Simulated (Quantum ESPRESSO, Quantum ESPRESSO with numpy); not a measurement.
# MgI2 (invented, fluorite type): deformation potentials from strained cells, part 2 of 2

What does a small strain do to the gap and valleys of MgI2 (invented, fluorite type)? The cell was relaxed beforehand at this level; its volume lies 23.7 % over that of the starting entry.

Quantum ESPRESSO 7.5; DFT PBE, scalar-relativistic, plane waves, GBRV ultrasoft pseudopotentials.

So far. Step 6 (Ground state of the strained cell: uniform, -1 %): The run ends at a pressure of 0.93 GPa. Step 8 (Ground state of the strained cell: along z, +1 %): The run ends at a pressure of -0.27 GPa.

## (10) Ground state of the strained cell: along z, -1 %

The opposite sign, so that central differences cancel the even orders.

The cell differs from the one that the last finished run ended in (a 5.350 → 5.296 Å, b 5.350 → 5.296 Å, α 60.2 → 59.8°, β 60.2 → 59.8°, γ 59.7 → 60.3°).

scf.in

```
&control
   calculation = 'scf'
   prefix = 'x'
   outdir = './tmp'
   pseudo_dir = './pseudo'
   tprnfor = .true.
   tstress = .true.
/
&system
   ibrav = 0
   nat = 3
   ntyp = 2
   ecutwfc = 45.0
   ecutrho = 270.0
   occupations = 'fixed'
   nbnd = 14
/
&electrons
   conv_thr = 1.0d-10
   mixing_beta = 0.7
   electron_maxstep = 100
/
ATOMIC_SPECIES
 Mg     24.3050  Mg.upf
 I     126.9045  I.upf
CELL_PARAMETERS angstrom
     0.000000000    3.763821649    3.726183433
     3.763821649    0.000000000    3.726183433
     3.763821649    3.763821649    0.000000000
ATOMIC_POSITIONS crystal
 Mg     0.000000000   0.000000000   0.000000000
 I      0.250000000   0.250000000   0.250000000
 I      0.750000000   0.750000000   0.750000000
K_POINTS automatic
 6 6 6 0 0 0
```

Run with:

```
$ OMP_NUM_THREADS=1 mpirun -n 4 pw.x -nk 4 -in scf.in > scf.out
```

What it wrote:

```text
[banner, memory and clock lines left out]
Program PWSCF v.7.5

     Message from routine setup:
     using ibrav=0 with symmetry is DISCOURAGED, use correct ibrav instead

     G-vector sticks info

     bravais-lattice index     =            0
     lattice parameter (alat)  =      10.0086  a.u.
     unit-cell volume          =     712.4410 (a.u.)^3
     number of atoms/cell      =            3
     number of atomic types    =            2
     number of electrons       =        24.00
[...]
atom    3 type  2   force =     0.00000000   -0.00000000    0.00000000

     Total force =     0.000000     Total SCF correction =     0.000000

     Computing stress (Cartesian axis) and pressure

          total   stress  (Ry/bohr**3)                   (kbar)     P=        3.05
[...]
-0.00000000   0.00000066   0.00000000           -0.00        0.10        0.00
  -0.00000000   0.00000000   0.00006081           -0.00        0.00        8.95

     XML data file, charge density, pseudopotentials, collected wavefunctions
[key lines of the parts left out:]
!    total energy              =    -256.76365118 Ry
convergence has been achieved in   8 iterations
```

Run time: 13 s. Hardware: 4 MPI ranks of Arm Neoverse V1, shared host; peak memory 0.2 GiB.

The run ends at a pressure of 0.30 GPa.

## (11) Strained cell: along z, -1 %

bands.in

```
&control
  verbosity = 'high'
   calculation = 'bands'
   prefix = 'x'
   outdir = './tmp'
   pseudo_dir = './pseudo'
/
&system
  nbnd = 18
   ibrav = 0
   nat = 3
   ntyp = 2
   ecutwfc = 45.0
   ecutrho = 270.0
   occupations = 'fixed'
/
&electrons
  diago_full_acc = .true.
  diago_thr_init = 1.0d-9
   conv_thr = 1.0d-10
   mixing_beta = 0.7
   electron_maxstep = 100
/
ATOMIC_SPECIES
 Mg     24.3050  Mg.upf
 I     126.9045  I.upf
CELL_PARAMETERS angstrom
     0.000000000    3.763821649    3.726183433
     3.763821649    0.000000000    3.726183433
     3.763821649    3.763821649    0.000000000
ATOMIC_POSITIONS crystal
 Mg     0.000000000   0.000000000   0.000000000
 I      0.250000000   0.250000000   0.250000000
 I      0.750000000   0.750000000   0.750000000
K_POINTS crystal
 7
   0.000000000  0.000000000  0.000000000 1
   0.000000000  0.500000000  0.500000000 1
   0.500000000  0.000000000  0.500000000 1
   0.500000000  0.500000000  0.000000000 1
   0.000000000  0.500000000  0.500000000 1
   0.500000000  0.000000000  0.500000000 1
   0.500000000  0.500000000  0.000000000 1
```

Run with:

```
$ OMP_NUM_THREADS=1 mpirun -n 4 pw.x -nk 4 -in bands.in > bands.out
```

What it wrote:

```text
[banner, memory and clock lines left out]
Program PWSCF v.7.5

     Atomic positions and unit cell read from directory:
     ./tmp/x.save/

     Message from routine setup:
     using ibrav=0 with symmetry is DISCOURAGED, use correct ibrav instead

     G-vector sticks info

     bravais-lattice index     =            0
     lattice parameter (alat)  =      10.0086  a.u.
     unit-cell volume          =     712.4410 (a.u.)^3
     number of atoms/cell      =            3
     number of atomic types    =            2
     number of electrons       =        24.00
[...]
-73.0777 -39.8314 -39.8301 -39.8301  -8.1831  -7.6443  -0.6478   0.4213
[...]
10.7156  11.0929

          k = 0.0000 0.7036 0.0000 (  3636 PWs)   bands (ev):

[...]
10.7156  11.0929

          k = 0.0000 0.0000 0.7107 (  3620 PWs)   bands (ev):

[...]
10.7076  11.0943

     [... levels at further points cut ...]
          k = 0.0000 0.0000 0.7107 (  3620 PWs)   bands (ev):

   -73.0777 -39.8314 -39.8301 -39.8301  -8.1463  -7.6806  -0.6509   0.4378
     0.4378   3.6913   3.6913   4.2682   5.2346   8.2918  10.6713  10.6713
    10.7076  11.0943

     XML data file, pseudopotentials, collected wavefunctions
```

Wall time 2.7 s (4 MPI ranks); peak memory 0.2 GiB; 10 s of CPU time.

From the highest filled level of the list; bands 1 to 12 are filled. Levels at the listed points:

```tsv
k1	k2	k3	band 10 (eV)	band 11 (eV)	band 12 (eV)	band 13 (eV)	band 14 (eV)	band 15 (eV)
0	0	0	-1.213	-1.213	-1.087	0.5484	3.051	3.051
0	0.5	0.5	-0.6077	-0.4888	-0.0837	1.024	4.057	6.34
0.5	0	0.5	-0.6077	-0.4888	-0.0837	1.024	4.057	6.34
0.5	0.5	0	-0.5768	-0.5768	0	0.9665	4.024	6.403
0	0.5	0.5	-0.6077	-0.4888	-0.0837	1.024	4.057	6.34
0.5	0	0.5	-0.6077	-0.4888	-0.0837	1.024	4.057	6.34
0.5	0.5	0	-0.5768	-0.5768	0	0.9665	4.024	6.403
```

## (12) Ground state of the strained cell: shear along [111], +1 %

A shear along [111] gives the trigonal potential and C44. The ions follow it, since the sublattices can shift against each other.

The cell differs from the one that the last finished run ended in (a 5.296 → 5.377 Å, b 5.296 → 5.377 Å, c 5.323 → 5.377 Å, α 59.8 → 58.7°, β 59.8 → 58.7°, γ 60.3 → 58.7°).

relax.in

```
&control
   calculation = 'relax'
   prefix = 'x'
   outdir = './tmp'
   pseudo_dir = './pseudo'
   tprnfor = .true.
   tstress = .true.
   forc_conv_thr = 1.5d-04
   etot_conv_thr = 1.0d-06
   nstep = 40
/
&system
   ibrav = 0
   nat = 3
   ntyp = 2
   ecutwfc = 45.0
   ecutrho = 270.0
   occupations = 'fixed'
   nbnd = 14
/
&electrons
   conv_thr = 1.0d-10
   mixing_beta = 0.7
   electron_maxstep = 100
/
&ions
/
ATOMIC_SPECIES
 Mg     24.3050  Mg.upf
 I     126.9045  I.upf
CELL_PARAMETERS angstrom
     0.075276433    3.801459865    3.801459865
     3.801459865    0.075276433    3.801459865
     3.801459865    3.801459865    0.075276433
ATOMIC_POSITIONS crystal
 Mg     0.000000000   0.000000000   0.000000000
 I      0.250000000   0.250000000   0.250000000
 I      0.750000000   0.750000000   0.750000000
K_POINTS automatic
 6 6 6 0 0 0
```

Run with:

```
$ OMP_NUM_THREADS=1 mpirun -n 4 pw.x -nk 4 -in relax.in > relax.out
```

What it wrote:

```text
[banner, memory and clock lines left out]
Program PWSCF v.7.5

     Message from routine setup:
     using ibrav=0 with symmetry is DISCOURAGED, use correct ibrav instead

     G-vector sticks info

     bravais-lattice index     =            0
     lattice parameter (alat)  =      10.1603  a.u.
     unit-cell volume          =     719.4229 (a.u.)^3
     number of atoms/cell      =            3
     number of atomic types    =            2
     number of electrons       =        24.00
[...]
bfgs converged in   8 scf cycles and   7 bfgs steps
     (criteria: energy <  1.0E-06 Ry, force <  1.5E-04 Ry/Bohr)

     End of BFGS Geometry Optimization

     Final energy             =    -256.7643762383 Ry

     File ./tmp/x.bfgs deleted, as requested
Begin final coordinates

ATOMIC_POSITIONS (crystal)
[...]
I                0.2509667513        0.2509667513        0.2509667513
I                0.7490332487        0.7490332487        0.7490332487
End final coordinates

     XML data file, charge density, pseudopotentials, collected wavefunctions
[key lines of the parts left out:]
!    total energy              =    -256.76437624 Ry
convergence has been achieved in   1 iterations
```

Wall time 71 s (4 MPI ranks); peak memory 0.2 GiB; 4.7 min of CPU time.

## (13) Strained cell: shear along [111], +1 %

bands.in: that of step 11 with these lines changed.

```diff
@@ -27,9 +27,9 @@
 CELL_PARAMETERS angstrom
-     0.000000000    3.763821649    3.726183433
-     3.763821649    0.000000000    3.726183433
-     3.763821649    3.763821649    0.000000000
+     0.075276433    3.801459865    3.801459865
+     3.801459865    0.075276433    3.801459865
+     3.801459865    3.801459865    0.075276433
 ATOMIC_POSITIONS crystal
  Mg     0.000000000   0.000000000   0.000000000
- I      0.250000000   0.250000000   0.250000000
- I      0.750000000   0.750000000   0.750000000
+ I      0.250966751   0.250966751   0.250966751
+ I      0.749033249   0.749033249   0.749033249
 K_POINTS crystal
```

Run with:

```
$ OMP_NUM_THREADS=1 mpirun -n 4 pw.x -nk 4 -in bands.in > bands.out
```

What it wrote:

```text
[banner, memory and clock lines left out]
Program PWSCF v.7.5

     Atomic positions and unit cell read from directory:
     ./tmp/x.save/

     Message from routine setup:
     using ibrav=0 with symmetry is DISCOURAGED, use correct ibrav instead

     G-vector sticks info

     bravais-lattice index     =            0
     lattice parameter (alat)  =      10.1603  a.u.
     unit-cell volume          =     719.4229 (a.u.)^3
     number of atoms/cell      =            3
     number of atomic types    =            2
     number of electrons       =        24.00
[...]
-73.1882 -39.9476 -39.9376 -39.9376  -8.2421  -7.7415  -0.6945   0.3640
[...]
10.5882  11.0270

          k =-0.0071 0.7144-0.0071 (  3670 PWs)   bands (ev):

[...]
10.5882  11.0270

          k =-0.0071-0.0071 0.7144 (  3670 PWs)   bands (ev):

[...]
10.5882  11.0270

     [... levels at further points cut ...]
          k =-0.0071-0.0071 0.7144 (  3670 PWs)   bands (ev):

   -73.1882 -39.9476 -39.9376 -39.9376  -8.2421  -7.7415  -0.6945   0.3640
     0.4167   3.5542   3.6449   4.0902   5.1961   8.1844  10.5031  10.5772
    10.5882  11.0270

     XML data file, pseudopotentials, collected wavefunctions
```

Wall time 2.8 s (4 MPI ranks); peak memory 0.2 GiB; 11 s of CPU time.

From the highest filled level of the list; bands 1 to 12 are filled. Levels at the listed points:

```tsv
k1	k2	k3	band 10 (eV)	band 11 (eV)	band 12 (eV)	band 13 (eV)	band 14 (eV)	band 15 (eV)
0	0	0	-1.148	-1.148	-0.9635	0.6068	2.985	3.233
0	0.5	0.5	-0.536	-0.4454	0	1.106	4.094	6.413
0.5	0	0.5	-0.536	-0.4454	0	1.106	4.094	6.413
0.5	0.5	0	-0.536	-0.4454	0	1.106	4.094	6.413
0	0.5	0.5	-0.536	-0.4454	0	1.106	4.094	6.413
0.5	0	0.5	-0.536	-0.4454	0	1.106	4.094	6.413
0.5	0.5	0	-0.536	-0.4454	0	1.106	4.094	6.413
```

## (14) Ground state of the strained cell: shear along [111], -1 %

The opposite sign, so that central differences cancel the even orders.

The cell differs from the one that the last finished run ended in (a 5.377 → 5.270 Å, b 5.377 → 5.270 Å, c 5.377 → 5.270 Å, α 58.7 → 61.3°, β 58.7 → 61.3°, γ 58.7 → 61.3°).

relax.in: that of step 12 with these lines changed.

```diff
@@ -31,5 +31,5 @@
 CELL_PARAMETERS angstrom
-     0.075276433    3.801459865    3.801459865
-     3.801459865    0.075276433    3.801459865
-     3.801459865    3.801459865    0.075276433
+    -0.075276433    3.726183433    3.726183433
+     3.726183433   -0.075276433    3.726183433
+     3.726183433    3.726183433   -0.075276433
 ATOMIC_POSITIONS crystal
```

Run with:

```
$ OMP_NUM_THREADS=1 mpirun -n 4 pw.x -nk 4 -in relax.in > relax.out
```

What it wrote:

```text
[banner, memory and clock lines left out]
Program PWSCF v.7.5

     Message from routine setup:
     using ibrav=0 with symmetry is DISCOURAGED, use correct ibrav instead

     G-vector sticks info

     bravais-lattice index     =            0
     lattice parameter (alat)  =       9.9592  a.u.
     unit-cell volume          =     719.4200 (a.u.)^3
     number of atoms/cell      =            3
     number of atomic types    =            2
     number of electrons       =        24.00
[...]
bfgs converged in   8 scf cycles and   7 bfgs steps
     (criteria: energy <  1.0E-06 Ry, force <  1.5E-04 Ry/Bohr)

     End of BFGS Geometry Optimization

     Final energy             =    -256.7643685533 Ry

     File ./tmp/x.bfgs deleted, as requested
Begin final coordinates

ATOMIC_POSITIONS (crystal)
[...]
I                0.2489458021        0.2489458021        0.2489458021
I                0.7510541979        0.7510541979        0.7510541979
End final coordinates

     XML data file, charge density, pseudopotentials, collected wavefunctions
[key lines of the parts left out:]
!    total energy              =    -256.76436855 Ry
convergence has been achieved in   4 iterations
```

It took 75 s on 4 MPI ranks; peak memory 0.2 GiB; 5 min of CPU time.

## (15) Strained cell: shear along [111], -1 %

bands.in: that of step 13 with these lines changed.

```diff
@@ -27,9 +27,9 @@
 CELL_PARAMETERS angstrom
-     0.075276433    3.801459865    3.801459865
-     3.801459865    0.075276433    3.801459865
-     3.801459865    3.801459865    0.075276433
+    -0.075276433    3.726183433    3.726183433
+     3.726183433   -0.075276433    3.726183433
+     3.726183433    3.726183433   -0.075276433
 ATOMIC_POSITIONS crystal
  Mg     0.000000000   0.000000000   0.000000000
- I      0.250966751   0.250966751   0.250966751
- I      0.749033249   0.749033249   0.749033249
+ I      0.248945802   0.248945802   0.248945802
+ I      0.751054198   0.751054198   0.751054198
 K_POINTS crystal
```

Run with:

```
$ OMP_NUM_THREADS=1 mpirun -n 4 pw.x -nk 4 -in bands.in > bands.out
```

What it wrote:

```text
[banner, memory and clock lines left out]
Program PWSCF v.7.5

     Atomic positions and unit cell read from directory:
     ./tmp/x.save/

     Message from routine setup:
     using ibrav=0 with symmetry is DISCOURAGED, use correct ibrav instead

     G-vector sticks info

     bravais-lattice index     =            0
     lattice parameter (alat)  =       9.9592  a.u.
     unit-cell volume          =     719.4200 (a.u.)^3
     number of atoms/cell      =            3
     number of atomic types    =            2
     number of electrons       =        24.00
[...]
-73.1877 -39.9442 -39.9442 -39.9330  -8.2421  -7.7416  -0.6945   0.3632
[...]
10.5883  11.0282

          k = 0.0071 0.7002 0.0071 (  3680 PWs)   bands (ev):

[...]
10.5883  11.0282

          k = 0.0071 0.0071 0.7002 (  3680 PWs)   bands (ev):

[...]
10.5883  11.0282

     [... levels at further points cut ...]
          k = 0.0071 0.0071 0.7002 (  3680 PWs)   bands (ev):

   -73.1877 -39.9442 -39.9442 -39.9330  -8.2421  -7.7416  -0.6945   0.3632
     0.4175   3.5448   3.6538   4.0903   5.1971   8.1829  10.5327  10.5485
    10.5883  11.0282

     XML data file, pseudopotentials, collected wavefunctions
```

Run time: 2.8 s. Hardware: 4 MPI ranks; peak memory 0.2 GiB.

From the highest filled level of the list; bands 1 to 12 are filled. Levels at the listed points:

```tsv
k1	k2	k3	band 10 (eV)	band 11 (eV)	band 12 (eV)	band 13 (eV)	band 14 (eV)	band 15 (eV)
0	0	0	-1.216	-1.021	-1.021	0.6077	3.058	3.058
0	0.5	0.5	-0.5455	-0.4366	0	1.107	4.093	6.442
0.5	0	0.5	-0.5455	-0.4366	0	1.107	4.093	6.442
0.5	0.5	0	-0.5455	-0.4366	0	1.107	4.093	6.442
0	0.5	0.5	-0.5455	-0.4366	0	1.107	4.093	6.442
0.5	0	0.5	-0.5455	-0.4366	0	1.107	4.093	6.442
0.5	0.5	0	-0.5455	-0.4366	0	1.107	4.093	6.442
```

## (16) Deformation potentials

Levels of different cells share no zero. Differences between bands need none; single edges are taken against the potential at the nuclei and a deep semicore band.

This step: DFT PBE, scalar-relativistic, plane waves, GBRV ultrasoft pseudopotentials (Quantum ESPRESSO with numpy post-processing).

Numbers from this step:

```yaml
bulk_modulus: 28.8 GPa
conduction_volume_potential: -1.243 eV, from the deepest semicore band
valence_volume_potential: 0.604 eV, from the deepest semicore band
c11: 85.4 GPa
c12: 0.5 GPa
c44: -16.8 GPa
u_of_the_x_valleys: 5.697 eV, Herring-Vogt Xi_u of that conduction valley
effective_acoustic_potentials: 1.24 eV, electrons, as the scattering model takes them: the volume part, with a shear part where a uniaxial potential or b and d were obtained; below cubic symmetry the r.m.s. over the strain directions that were run, each counted once
volume_deformation_potential_of_the_gap: -1.846 eV, dE_gap/dlnV
pressure_coefficient_of_the_gap: 64 meV/GPa
```

Central differences at +-0.01; hydro per unit volume strain; trig: xy = yz = xz; mean over a degenerate set; potential at the nuclei: smooth potential under a Gaussian of 0.2 Å, mean over atoms; neither reference gives absolute potentials. Deformation, by row:

```tsv
strain	band	point	kx (Å⁻¹)	ky (Å⁻¹)	kz (Å⁻¹)	dE/d(strain), from the electrostatic potential at the nuclei (eV)	the same from the deepest semicore band (eV)	lowest branch less the mean (eV)	highest branch less the mean (eV)
hydro	conduction	Γ	0	0	0	-3.192	-1.243	-	-
hydro	conduction	X	-0.835	0	0	0.84	2.789	-	-
hydro	valence	X	-0.835	0	0	-1.345	0.604	-	-
zz	conduction	Γ	0	0	0	-3.185	-1.235	-	-
zz	conduction	X	-0.835	0	0	-1.059	0.891	-	-
zz	conduction	X	0	0	-0.835	4.639	6.589	-	-
zz	valence	X	-0.835	0	0	1.378	3.328	-	-
zz	valence	X	0	0	-0.835	-6.793	-4.843	-	-
trig	conduction	Γ	0	0	0	-0.034	-0.026	-	-
trig	conduction	X	-0.835	0	0	-0.035	-0.026	-	-
trig	valence	X	-0.835	0	0	0.013	0.021	-	-
```

One per cent more volume, by uniform scaling, moves the gap of 0.59 eV by -18 meV.

## (17) What came out

```json
{"bulk modulus": "28.8 GPa", "conduction volume potential": "-1.243 eV, from the deepest semicore band", "valence volume potential": "0.604 eV, from the deepest semicore band", "C11": "85.4 GPa", "C12": "0.5 GPa", "C44": "-16.8 GPa", "Ξu of the X valleys": "5.697 eV, Herring-Vogt Xi_u of that conduction valley", "effective acoustic potentials": "1.24 eV, electrons, as the scattering model takes them: the volume part, with a shear part where a uniaxial potential or b and d were obtained; below cubic symmetry the r.m.s. over the strain directions that were run, each counted once", "volume deformation potential of the gap": "-1.846 eV, dE_gap/dlnV", "pressure coefficient of the gap": "64 meV/GPa"}
```

The gap changes by -1.85 eV per unit of uniform volume strain, and by 64 meV per GPa of hydrostatic pressure. Uniform shrinking of the cell opens the gap. Strain of the matching symmetry splits the higher X valleys, which are nearly empty at low doping. Differences between bands need no reference. Shifts of a single edge depend on the reference, and neither one used here is absolute. Spin–orbit coupling is left out, which can shift and split bands of the heavier elements. The structure was built on a prototype and is not known to exist; its stability against other structures was not tested. A zone-centre mode is imaginary: this structure is unstable and would distort. An elastic constant combination is negative: this structure is mechanically unstable.

[Launcher and loader lines and one remark on files are left out of these logs.]

[Logs are printed without paths, hosts, clocks, repeated set-up lines and the standing remarks that a program may print on its own settings, such as how far it seeks lower states.]

[Hosts, paths, dates, database ids (printed as entryN), source tags and the programs' standing remarks are cut or masked in the printed files.]
